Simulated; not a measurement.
**CuSb2 (built on the sites of a database entry of Sb2Au): phonon inputs changed**

Aim: a phonon run on CuSb2 (built on the sites of a database entry of Sb2Au) at the usual settings, then tests of other inputs against it.

Main program and level: unnamed code; DFT PBEsol, scalar-relativistic, plane waves, PAW.

The structure was built from a prototype and need not be the compound's stable phase.

### Step 1. The structure

The structure is cubic, space group Fm-3m (No. 225). The conventional cell has a = 6.499 Å, b = 6.499 Å, c = 6.499 Å, α = 90.00°, β = 90.00°, γ = 90.00°. Nearest to Sb lie 4 Cu at 2.81 Å. Nearest to Cu lie 8 Sb at 2.81 Å. Farther neighbours are not listed.

Coordinates:

```cif
data_structure
_symmetry_space_group_name_H-M 'P 1'
_symmetry_Int_Tables_number 1
_cell_length_a 4.5955
_cell_length_b 4.5955
_cell_length_c 4.5955
_cell_angle_alpha 60.000
_cell_angle_beta 60.000
_cell_angle_gamma 60.000
_cell_volume 68.63
loop_
_atom_site_label
_atom_site_type_symbol
_atom_site_fract_x
_atom_site_fract_y
_atom_site_fract_z
_atom_site_occupancy
Sb1 Sb 0.25000 0.25000 0.25000 1
Sb2 Sb 0.75000 0.75000 0.75000 1
Cu3 Cu 0.00000 0.00000 0.00000 1
```

### Step 2. Zone-centre response

The cell comes from relaxations at this level that are not shown. The zone centre comes first: it holds the modes that light can see, as far as symmetry allows. No field response is asked, since the mesh shows no gap.

File input.yaml:

```yaml
crystal:
  lattice:
    - [0.0, 3.249515603, 3.249515603]
    - [3.249515603, 0.0, 3.249515603]
    - [3.249515603, 3.249515603, 0.0]
  atoms:
    - { symbol: Sb, position: [0.25, 0.25, 0.25] }
    - { symbol: Sb, position: [0.75, 0.75, 0.75] }
    - { symbol: Cu, position: [0.0, 0.0, 0.0] }
kpoints:
  mp_grid: { grid: [10, 10, 10] }
hamiltonian:
  xc: pbesol
scf:
  occupations: { method: methfessel_paxton, width: 0.15 }
output:
  eigenvalues: true
phonons:
  method: dfpt
```

Run with:

```console
dft run input.yaml --threads 4 --pin off --max-ram 7168MiB --backend cpu --events-out ev --progress --plain --runs-dir out
```

Numbers of over 12 decimals in the logs are rounded to 6 here.

The program printed:

```text
zone centre: on kpoints.mp_grid the ground state, and the responses unless they are solved on pairs of k-points, stand on 102 of the mesh's 1000 k-points, reduced under 8 symmetry operations, with k and −k counted as one. Each operation leaves every solved displacement unchanged or reverses it
Engine: dft, aarch64-unknown-linux-gnu
Pseudopotentials: kind: paw
Pseudopotential: Sb, paw, valence charge 15, recommended cutoff 420 eV (normal), Sb.paw
Pseudopotential: Cu, paw, valence charge 19, recommended cutoff 420 eV (normal), Cu.paw
Functional definition: PBEsol
  exchange = pbesol_x
  correlation = pbesol_c
Crystal: 3 atoms, lattice volume = 68.626 Å³
Basis set: ecut = 420 eV, 1363 PW (Γ), exchange–correlation on 64×64×64 points (8 copies of the dense FFT grid, shifted against one another)
Bands: 30, of which v1, the nominal top of the filled ones, is band 25 counted from 1 (24 counted from 0)
Symmetry: 48 space group operations
k-points: 102 of 1000 (irreducible under 8 space group operations, time reversal used)
Non-local potential: Sb, projectors of the file, l = 0: 2, l = 1: 2, l = 2: 2, l = 3: 2
Non-local potential: Cu, projectors of the file, l = 0: 3, l = 1: 2, l = 2: 3, l = 3: 1
PAW form: soft (Blöchl's): semilocal exchange-correlation on the pseudo side does not see the compensation charge
PAW frozen core: Sb, regenerated for the run's functional, and the local potential with it (the file was generated under x = pbe(κ = 0.804, μ = 0.219515), c = pbe(β = 0.066725))
PAW frozen core: Cu, regenerated for the run's functional, and the local potential with it (the file was generated under x = pbe(κ = 0.804, μ = 0.219515), c = pbe(β = 0.066725))
PAW one-centre angular grid: Sb, 590 points (default); XC on 64 Gauss nodes
PAW one-centre angular grid: Cu, 590 points (default); XC on 64 Gauss nodes
Initial density: superposition of atomic densities (neutral atoms: chi_scale 0, normalization atom), corrected by the library's trained network
Initial wavefunctions: pseudopotential atomic-orbital guess
Functional: x = pbesol(κ = 0.804, μ = 0.123457), c = pbesol(β = 0.046)
SCF iter   1: F=—  HF=-19404.544082 eV  |F-HF|=—  |Δ(HF+E_count)|=         —  Δρ=1.04e-2  dr2=4.96e-2  ethr=1.77e-3  ⟨swp⟩=6.1  Hψ=12782  notcnv=0
preconditioner: auto → Kerker (q_TF=auto, 2.579 Å⁻¹)  [metal: Δε(μ)=0.074 eV  Ē_g=8.085 eV  σ=0.150 eV  W_gap=0.38  n_scr=14 (ndim 8)  ℏωp=20.5 eV  f_vac=0.036  D(μ)=1.01/eV (n_scr^D=0)]
SCF iter   2: F=—  HF=-19404.546202 eV  |F-HF|=—  |Δ(HF+E_count)|=   2.12e-3  S|Δr|=    0.00e0  Δρ=1.04e-2  dr2=4.19e-2  ethr=1.01e-4  ⟨swp⟩=2.0  Hψ=6785  notcnv=0  defer=58
preconditioner: auto → none  [insulator: Δε(μ)=0.131 eV  Ē_g=8.217 eV  σ=0.150 eV  W_gap=0.63  n_scr=14 (ndim 8)  ℏωp=20.5 eV  f_vac=0.036  D(μ)=0.72/eV (n_scr^D=0)  ε∞_Penn≈7.2]
SCF iter   3: F=—  HF=-19404.535686 eV  |F-HF|=—  |Δ(HF+E_count)|=   1.05e-2  S|Δr|=    0.00e0  Δρ=6.47e-4  dr2=1.15e-4  ethr=8.55e-5  ⟨swp⟩=2.0  Hψ=3866  notcnv=0  defer=58
SCF iter   4: F=—  HF=-19404.535717 eV  |F-HF|=—  |Δ(HF+E_count)|=   3.16e-5  S|Δr|=    0.00e0  Δρ=1.45e-4  dr2=7.78e-6  ethr=2.34e-7  ⟨swp⟩=2.2  Hψ=5181  notcnv=0  defer=58
SCF iter   5: F=—  HF=-19404.535712 eV  |F-HF|=—  |Δ(HF+E_count)|=   5.01e-6  S|Δr|=    0.00e0  Δρ=2.11e-4  dr2=2.32e-5  ethr=1.59e-8  ⟨swp⟩=2.0  Hψ=5059  notcnv=0  defer=58
SCF iter   6: F=—  HF=-19404.535712 eV  |F-HF|=—  |Δ(HF+E_count)|=   2.21e-7  S|Δr|=    0.00e0  Δρ=3.07e-5  dr2=5.19e-7  ethr=1.59e-8  ⟨swp⟩=2.0  Hψ=3851  notcnv=0  defer=58
SCF iter   7: F=—  HF=-19404.535714 eV  |F-HF|=—  |Δ(HF+E_count)|=   1.55e-6  S|Δr|=    0.00e0  Δρ=5.40e-6  dr2=1.60e-8  ethr=1.06e-9  ⟨swp⟩=2.0  Hψ=3613  notcnv=0  defer=58
SCF iter   8: F=—  HF=-19404.535714 eV  |F-HF|=—  |Δ(HF+E_count)|=   1.51e-9  S|Δr|=    0.00e0  Δρ=7.71e-7  dr2=3.26e-10  ethr=3.26e-11  ⟨swp⟩=2.0  Hψ=3719  notcnv=0  defer=58
SCF iter   9: F=-19404.535714 eV  HF=-19404.535714 eV  |F-HF|=1.09e-11  |Δ(HF+E_count)|=  1.09e-11  S|Δr|=    0.00e0  Δρ=5.28e-8  dr2=1.17e-12  ethr=1.00e-12  ⟨swp⟩=8.0  Hψ=17756  notcnv=0
SCF 1 converged in 9 iterations: F = -19404.535714 eV  dr2 = 1.17e-12
  greatest PAW one-centre occupation: 1.000 electrons in one spin orbital (limit 2), on the Cu atom at site 2 (counted from 0), in its partial waves of l = 0
DFPT response loops at Γ: preconditioner auto → Kerker (q_TF=auto, 2.579 Å⁻¹) (partly filled bands, converged f_vac=0.038); β = 1.00, the filter's whole step (`scf.mixing.beta` (0.50) is not read by the response loops under this deck's `scf.mixing.preconditioner`; to damp them name `kerker` or `kerker_dos`, under which they read `scf.mixing.beta`, and type it under 1.00, their step now; both keys bind the ground state too); Broyden in place of MSR1
SCF converged after 9 iterations
Stability not checked: this state was not tested for a lower state beside it, because cold or Methfessel-Paxton smearing, or corrected tetrahedra, fill the levels in a way that the test cannot read (fill_not_monotonic; see scf.lower_state_search)
Free energy (F): -19404.535714 eV
Harris-Foulkes:  -19404.535714 eV  (|F-HF|=1.09e-11)
Internal energy: -19404.538543 eV  (E = F + TS)
E sigma→0 (E₀):  -19404.536421 eV
Entropy (-TS):   0.002829 eV (0.943 meV/atom)
Fermi energy:    11.977554 eV
--- Per-component energies (eV) ---
  E_band       = -741.706688
  E_kinetic    = 715.692103
  E_local      = -8324.002237  (includes V_loc(G=0)·N_el)
  E_nonlocal   = 1123.465405
  E_hartree    = 3747.336810
  E_xc         = -364.138911
  E_vxc        = -308.739057  (∫ρ·V_xc dr)
  E_paw        = -10628.447751  (= ΣΔE_a)
  E_vpaw       = -1442.796855  (= ΣTr[D̂ρ^β])
  E_aug_tail   = 0.000235  (compensation charges beyond the density's cutoff)
  E_ewald      = -5675.314113
  E_core_change = 0.869916  (= ΣΔE_core)
  E_smearing   = 0.002829  (= −TS)
  E_closure    = -0.000000  (closes the sum)
  Σ components = -19404.535714   (vs F -19404.535714, Δ=0.00e0)
--- Band table (eV; the first three rows and the last of 102) ---
  k-point 0: bands = [... 21 lower, 11.1606, 11.1606, 11.1606, 12.9256, 12.9256, 12.9256, 14.9937, 15.0129, ... 1 higher]
  k-point 1: bands = [... 21 lower, 10.6822, 11.0320, 11.0320, 12.7319, 12.8246, 12.8246, 14.8806, 15.1184, ... 1 higher]
  k-point 2: bands = [... 21 lower, 9.8823, 10.7323, 10.7323, 12.3287, 12.4896, 12.4896, 15.0356, 15.6289, ... 1 higher]
  k-point 101: bands = [... 21 lower, 8.6456, 8.9183, 10.5637, 12.4074, 14.2164, 16.2233, 16.2572, 16.7008, ... 1 higher]
--- Phonons (Γ-DFPT): 2 representative perturbations + reference, on 102 of 1000 k-points (Σ response iterations 6) ---
  k mesh reduced under 8 symmetry operations, with k and −k counted as one. Each operation leaves every solved displacement unchanged or reverses it
  ASR residual: 1.025e-4 → 0.000e0 eV/Å²; symmetrization residual: 3.803e-6 eV/Å²
  ASR residual per site (eV/Å²): 1.96e-5 1.96e-5 1.03e-4
  Γ frequencies (cm⁻¹): 0.00 0.00 0.00 105.40 105.40 105.40 118.22 118.22 118.22
  non-analytic LO–TO correction: not included (Born effective charges unavailable; polar crystals: no LO–TO splitting at Γ)
```

Wall time 21 s (4 threads of Arm Neoverse V1, shared host); peak memory 0.99 GiB.

This step gave:

```yaml
volume_per_atom: 22.88 Å³
gap_on_the_k_mesh: 0 eV
sum_rule_residual_before_enforcement: 1.03e-4 eV/Å²
point_group: m-3m
highest_optical_mode_at_the_zone_centre_no_lo_to_term: 118.2 cm⁻¹
lowest_optical_zone_centre_mode: 105.4 cm⁻¹
```

Patterns of degenerate modes are one choice out of their space. The modes at Γ (shares of kinetic energy by element, %):

| mode | frequency (cm⁻¹) | symmetry | Sb % | Cu % |
| --- | --- | --- | --- | --- |
| 1 | 0.0 | acoustic | 79 | 21 |
| 2 | 0.0 | acoustic | 79 | 21 |
| 3 | 0.0 | acoustic | 79 | 21 |
| 4 | 105.4 | T1u | 21 | 79 |
| 5 | 105.4 | T1u | 21 | 79 |
| 6 | 105.4 | T1u | 21 | 79 |
| 7 | 118.2 | T2g | 100 | 0 |
| 8 | 118.2 | T2g | 100 | 0 |
| 9 | 118.2 | T2g | 100 | 0 |

Displacements in mode 4 (105.4 cm⁻¹), the largest set to 1:
```
Sb1  0.01  0.04 -0.26
Sb2  0.01  0.04 -0.26
Cu3 -0.04 -0.14  1.00
```

Displacements in mode 9 (118.2 cm⁻¹), the largest set to 1:
```
Sb1  0.18 -1.00 -0.48
Sb2 -0.18  1.00  0.48
Cu3  0.00  0.00  0.00
```

Before it was imposed, the acoustic sum rule was missed by 1.0e-4 eV/Å². Small misses are needed for a sound result but don't prove that mesh and cutoff are converged. The lowest optical mode is real, 105 cm⁻¹.

### Step 3. The dispersion

Stability and thermal properties need the whole zone. Linear response on a 2×2×2 q mesh gives force constants as far as a supercell of that size would.

Changes to input.yaml since step 2:

```diff
@@ -19 +19,8 @@
   method: dfpt
+  qmesh: [2, 2, 2]
+  temperatures: { t_max: 1000, t_step: 50 }
+  qpath:
+    path:
+      - [[0.0, 0.0, 0.0], [0.5, 0.0, 0.5], [0.625, 0.25, 0.625]]
+      - [[0.375, 0.375, 0.75], [0.0, 0.0, 0.0], [0.5, 0.5, 0.5], [0.5, 0.25, 0.75], [0.5, 0.0, 0.5]]
+    npoints: 10
```

The program printed:

```text
[...]
Crystal: 3 atoms, lattice volume = 68.626 Å³
Basis set: ecut = 420 eV, 1363 PW (Γ), exchange–correlation on 64×64×64 points (8 copies of the dense FFT grid, shifted against one another)
Bands: 30, of which v1, the nominal top of the filled ones, is band 25 counted from 1 (24 counted from 0)
Symmetry: 48 space group operations
k-points: 47 of 1000
[...]
SCF iter   1: F=—  HF=-19404.544061 eV  |F-HF|=—  |Δ(HF+E_count)|=         —  Δρ=1.05e-2  dr2=4.97e-2  ethr=1.77e-3  ⟨swp⟩=6.0  Hψ=5833  notcnv=0
[...]
SCF iter   9: F=-19404.535714 eV  HF=-19404.535714 eV  |F-HF|=1.46e-11  |Δ(HF+E_count)|=  7.28e-12  S|Δr|=    0.00e0  Δρ=5.02e-8  dr2=1.04e-12  ethr=1.00e-12  ⟨swp⟩=7.7  Hψ=8105  notcnv=0
SCF 1 converged in 9 iterations: F = -19404.535714 eV  dr2 = 1.04e-12
[...]
phonons: the bands overlap, so this run is a metal and interpolates without the dipole-dipole term. If the crystal is really an insulator or semiconductor, its LO-TO splitting is missing
NSCF: frozen V_eff on 47 k-points
WARN: eigensolver did not converge (k=28): 1 band(s) unlocked after 20 sweeps at ethr=2.02e-12 eV (storage-precision floor; scheduled 1.00e-12 eV) (lowest unlocked band 29, counted from 0; max residual 3.28e-6 eV among the unlocked bands, 3.28e-6 eV over every band; other slots of this pass that fall short are told together in one closing line; warning suppressed until the next SCF loop or pass starts)
[...]
DFPT response loops at q = (0, 0, 0) (fractional): preconditioner auto → Kerker (q_TF=auto, 2.579 Å⁻¹) (partly filled bands, converged f_vac=0.038); β = 1.00, the filter's whole step (`scf.mixing.beta` (0.50) is not read by the response loops under this deck's `scf.mixing.preconditioner`; to damp them name `kerker` or `kerker_dos`, under which they read `scf.mixing.beta`, and type it under 1.00, their step now; both keys bind the ground state too); Broyden in place of MSR1
[...]
SCF converged after 9 iterations
[...]
Free energy (F): -19404.535714 eV
[...]
Internal energy: -19404.538543 eV  (E = F + TS)
E sigma→0 (E₀):  -19404.536421 eV
Entropy (-TS):   0.002829 eV (0.943 meV/atom)
Fermi energy:    11.977554 eV
[...]
--- Band table (eV; the first three rows and the last of 47) ---
  k-point 0: bands = [... 21 lower, 11.1606, 11.1606, 11.1606, 12.9256, 12.9256, 12.9256, 14.9937, 15.0129, ... 1 higher]
  k-point 1: bands = [... 21 lower, 10.6822, 11.0320, 11.0320, 12.7319, 12.8246, 12.8246, 14.8806, 15.1184, ... 1 higher]
  k-point 2: bands = [... 21 lower, 9.8823, 10.7323, 10.7323, 12.3287, 12.4896, 12.4896, 15.0356, 15.6289, ... 1 higher]
  k-point 46: bands = [... 21 lower, 8.6456, 8.9183, 10.5637, 12.4074, 14.2164, 16.2233, 16.2572, 16.7008, ... 1 higher]
--- Phonons (Γ-DFPT): 2 representative perturbations + reference (Σ response iterations 6) ---
  ASR residual: 1.011e-4 → 0.000e0 eV/Å²; symmetrization residual: 3.191e-6 eV/Å²
  ASR residual per site (eV/Å²): 1.91e-5 1.91e-5 1.01e-4
  Γ frequencies (cm⁻¹): 0.00 0.00 0.00 105.40 105.40 105.40 118.22 118.22 118.22
--- Phonons (arbitrary-q DFPT): 3 irreducible q on the 2×2×2 mesh ---
  q = [0.0000, 0.0000, 0.0000] (star 1, of the zone-centre solve; hermiticity 1.75e-6, symmetrization 1.02e-11): -0.00 0.00 0.00 105.40 105.40 105.40 118.22 118.22 118.22
  q = [0.0000, 0.0000, -0.5000] (star 4, 2 solved perturbations on 282 of 1000 k-point pairs; hermiticity 6.04e-6, symmetrization 5.07e-6): 51.79 51.79 72.18 90.50 90.50 112.58 120.20 123.68 123.68
  q = [0.0000, -0.5000, -0.5000] (star 3, 4 solved perturbations in 546 linear systems a pass and spin channel, the states on 171 of 1000 k-point pairs; hermiticity 7.74e-6, symmetrization 2.07e-8): 55.56 55.56 66.71 71.01 71.01 93.96 116.56 116.56 119.23
  sum rule: each row above includes the acoustic sum rule's correction from the zone centre's row sums; it moved no ω² by more than (0.66 cm⁻¹)²
  mesh force constants: q→R imaginary residual 3.11e-17; ASR residual 1.011e-4 → 0.000e0 eV/Å²; symmetrization residual 1.332e-15 eV/Å²
  interpolated dispersion: 62 rows × 9 modes
  density of states and harmonic sums: on the 16×16×16 q-mesh, interpolated from the force constants of a 2×2×2 supercell (no non-analytic term)
  largest difference from the sums on the solved wave vectors: F 9.59e-2 eV, S 1.28e-4 and C_V 3.23e-5 eV/K
  zero-point energy: 0.049723 eV/cell   skipped modes (ω ≤ 0): 3   left out of the sums: 8.14e-5 of the cell's modes: C_V's classical limit lies that fraction below 3 k_B per atom; for a crystal, a wire or a layer, F and S can be off by more, and a phonons.interpolated_qmesh denser along its periods is the remedy for the sampling
```

It took 1.7 min on 4 threads; peak memory 1.7 GiB; 6.6 min of CPU time.

Numbers from this step:

```
sum-rule residual before enforcement                    : 1.01e-4 eV/Å²
lowest frequency on the path                            : 0 cm⁻¹
highest frequency on the path or at a solved wavevector : 127.1 cm⁻¹
mean frequency                                          : 89.1 cm⁻¹
Debye temperature (second moment)                       : 173 K
logarithmic mean frequency                              : 84.1 cm⁻¹
lowest mode on the q mesh (acoustic modes at Γ apart)   : 51.79 cm⁻¹
zero-point energy per atom                              : 16.57 meV
heat capacity at 300 K                                  : 24.53 J/(mol atoms K)
vibrational entropy at 300 K                            : 47.78 J/(mol atoms K)
```

Frequencies (cm⁻¹) solved at each irreducible wavevector; negative means imaginary. Frequencies by wavevector, by row:

| q in reciprocal lattice units | star | mode 1 | mode 2 | mode 3 | mode 4 | mode 5 | mode 6 | mode 7 | mode 8 | mode 9 |
| --- | --- | --- | --- | --- | --- | --- | --- | --- | --- | --- |
| 0 0 0 | 1 | 0 | 0 | 0 | 105.4 | 105.4 | 105.4 | 118.2 | 118.2 | 118.2 |
| 0 0 -0.5 | 4 | 51.8 | 51.8 | 72.2 | 90.5 | 90.5 | 112.6 | 120.2 | 123.7 | 123.7 |
| 0 -0.5 -0.5 | 3 | 55.6 | 55.6 | 66.7 | 71 | 71 | 94 | 116.6 | 116.6 | 119.2 |

Symmetry leaves 3 wavevectors to solve. The lowest mode among them, the acoustic zeros apart, lies at q = (0, 0, -0.5) and is real, 51.8 cm⁻¹.

### Step 4. Test: Raman on, field off

The change under test: Raman on, field off. Against the base run the input also has no q mesh and a cap on SCF iterations.

input.yaml, the sections that differ from step 3:

```yaml
scf:
  occupations: { method: methfessel_paxton, width: 0.15 }
  max_iter: 50
phonons:
  method: dfpt
  raman: true
  dielectric: false
# crystal, kpoints, hamiltonian, output: as in step 3
```

The program printed:

```text
Error: invalid value for `phonons.raman`: set without dielectric: true under method: dfpt — Raman tensors are formed of the response to a field; remove raman, or set dielectric: true
```

The job ended after 0.01 s (4 threads; peak memory 0.15 GiB).

The input was rejected at the start.

The program's message: “Error: invalid value for `phonons.raman`: set without dielectric: true under method: dfpt — Raman tensors are formed of the response to a field; remove raman, or set dielectric: true”

The fault put into the input: Raman tensors without the field response.

(Continued in part 2 of 2.)

[Logs are printed without paths, hosts, clocks, repeated set-up lines and the standing remarks that a program may print on its own settings, such as how far it seeks lower states.]

[Hosts, paths, dates, database ids (printed as entryN), source tags and the programs' standing remarks are cut or masked in the printed files.]
